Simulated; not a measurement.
# What In2O (built on the sites of a database entry of Al2O) distorts into, part 3 of 3

Aim: this structure of In2O (built on the sites of a database entry of Al2O) is to be tested for unstable modes, and one is followed downhill.

DFT PBE+D4, scalar-relativistic, plane waves, PAW.

So far. Step 4 (The mode frozen in, largest atomic shift 0.6 Å): The run ends at a pressure of -0.68 GPa, with forces up to 1.1 eV/Å. Step 5 (Energy along the mode, all amplitudes (two of the runs …): The lowest of the steps tried is the last one, at 0.6 Å, 169 meV/atom below the parent; the bottom of the well need not coincide with a step.

The structure was built from a prototype and need not be the compound's stable phase.

**6. Relaxation from the frozen mode (continued)**

The steps of the relaxation (22 of 46):

```csv
step,energy less that of the first step (eV),largest force component (eV/Å),pressure (GPa),volume (Å³)
1,0.0000,0.7736,-0.68,254.64
3,-1.5742,0.7459,-1.30,248.75
5,-3.1711,0.3449,0.87,237.56
7,-4.2496,0.5632,1.10,233.82
10,-4.3262,0.3612,-0.49,241.26
12,-4.3810,0.0409,0.03,238.91
14,-4.3819,0.0065,0.03,239.11
16*,-4.5807,0.0245,0.96,239.15
18,-4.6747,0.0416,0.22,243.34
20,-4.6775,0.0266,-0.06,243.66
22,-4.6789,0.0055,0.01,243.11
25*,-4.7006,0.0021,0.10,243.17
27,-4.7024,0.0151,0.00,243.53
29,-4.7078,0.0176,0.03,242.74
31,-4.7089,0.0266,0.01,242.29
33,-4.7090,0.0154,0.01,242.41
35,-4.7092,0.0035,0.00,242.37
37,-4.7092,0.0006,0.00,242.38
40,-4.7143,0.0161,0.03,242.14
42,-4.7142,0.0128,0.04,242.25
44*,-4.7144,0.0016,0.00,242.29
46*,-4.7145,0.0007,0.00,242.27
```

Relaxation steps marked * repeat the geometry before them on a plane-wave basis chosen anew for their cell, so energy and pressure can jump there. Other such steps can lie between the rows shown. Relaxation steps 8, 10, 26, 30, 32, 36, 42 were tried and not accepted.

The run keeps the 4 symmetry operations that it works with, so distortions that break them were not tested.

```csv
cell as run,before,after,change
a (Å),4.482,3.439,-23.3 %
b (Å),7.763,9.850,+26.9 %
c (Å),7.763,7.871,+1.4 %
α (°),99.59,110.84,+11.3 %
β (°),73.22,77.38,+5.7 %
volume (Å³/atom),21.22,20.19,-4.9 %
```

The atoms that moved most (Å, as changes of fractional coordinates times the final cell):

```csv
atom,dx,dy,dz,length
O12,-0.780,-0.585,0.585,1.137
O11,0.780,0.585,-0.585,1.137
O9,-0.261,-0.439,0.439,0.674
O10,0.261,0.439,-0.439,0.674
In6,0.651,0.108,-0.108,0.669
In4,-0.651,-0.108,0.108,0.669
In2,0.315,-0.090,0.090,0.340
In8,-0.315,0.090,-0.090,0.340
```

Final coordinates:

```xyz
12
Lattice="0.0000 -2.4317 -2.4317 7.6224 4.4110 -4.4110 2.3628 -6.3839 3.9523" Properties=species:S:1:pos:R:3 pbc="T T T"
In    8.5375   -0.3264   -2.1053
In    5.8481   -0.1261   -4.7373
In    5.0878   -3.6577   -1.2057
In    1.0761   -1.1524   -1.2793
In    4.5346   -4.3437    1.9120
In    2.0109   -3.9764   -0.8870
In    7.9844   -3.4441   -1.4193
In    4.8612   -0.5917   -1.8399
O     2.5472   -3.6291    1.1974
O     0.5398    0.9320   -0.9320
O     7.9572   -0.6297   -4.2336
O     2.7522   -0.0881   -2.3436
```

Numbers from this step:

```yaml
pressure: 0.001618 GPa
volume_per_atom: 20.19 Å³
```

The distorted start has space group C2/m; the relaxation ends in C2/m.

**7. The phases reached**

The phases reached along the modes that were followed are set side by side.

Energies are those of the first relaxation, on the mesh of the frozen mode; space group, volume and gap are those of the last relaxation. Phases, by row:

```csv
mode frozen in,space group,energy from parent (meV/atom),volume (Å³/atom),gap on mesh (eV),lowest zone-centre optical mode (cm⁻¹),largest shift (Å)
parent,Fm-3m,0,21.22,0,–,–
"q = (0, -0.5, -0.5), 286i cm⁻¹",Pmmn,-395.4,20.38,0,-101.2,1.4
"q = (0, -0.5, -0.5), 286i cm⁻¹",Cmmm,-438.3,24.44,0,64.9,1.379
"q = (0, -0.5, -0.5), 286i cm⁻¹",Cmmm,-438.3,24.44,0,64.9,1.379
"q = (0, 0.25, -0.5), 280i cm⁻¹",C2/m,-561.7,20.19,0,–,1.856
```

**8. What came out**

- unstable mode of the parent: q = (0, 0.25, -0.5), 280i cm⁻¹
- depth at the lowest point sampled: 169 meV/atom
- largest atomic shift at that point: 0.6 Å
- space group reached (within 0.01 Å): C2/m
- energy gained over the parent (first relaxation, on the mesh of the frozen mode): 562 meV/atom
- volume per atom, phase reached: 20.2 Å³

In words: Along this mode the structure falls into C2/m, 562 meV/atom below the parent. At the parent's cell the well is 169.1 meV/atom deep on the steps tried, with its lowest point at a shift of 0.6 Å. That is the last step tried, so the steps alone don't bracket the bottom of the well. Relaxing atoms and cell changes the gain by +392.64 meV/atom against the lowest step (energies at zero smearing). Most of the total comes from this relaxation. The modes of the phase reached were not computed on this path. Of the 4 patterns followed to their end from this parent, this one reaches the lowest energy. Each path keeps the symmetry of its pattern, so a lower phase may lie along a pattern not tried. With no gap, or one that is small against the smearing, the frequencies hang on the k mesh and the smearing, most of all near Kohn anomalies. A phonon run warned that its eigensolver left some bands unconverged in a pass. In the phonons the program treats the change of the C6 weights of the dispersion term with coordination only in part. The starting cell was built on a prototype and not taken from a measurement, so the phase need not exist.

Run time: 9.5 min on 8 threads of Intel Xeon Platinum 8488C (Sapphire Rapids), shared host (cell relaxation, PBE+D4, In2O, 12 atoms, k-mesh 8×6×8, cutoff 420 eV).

[Logs are printed without paths, hosts, clocks, repeated set-up lines and the standing remarks that a program may print on its own settings, such as how far it seeks lower states.]

[Hosts, paths, dates, database ids (printed as entryN), source tags and the programs' standing remarks are cut or masked in the printed files.]
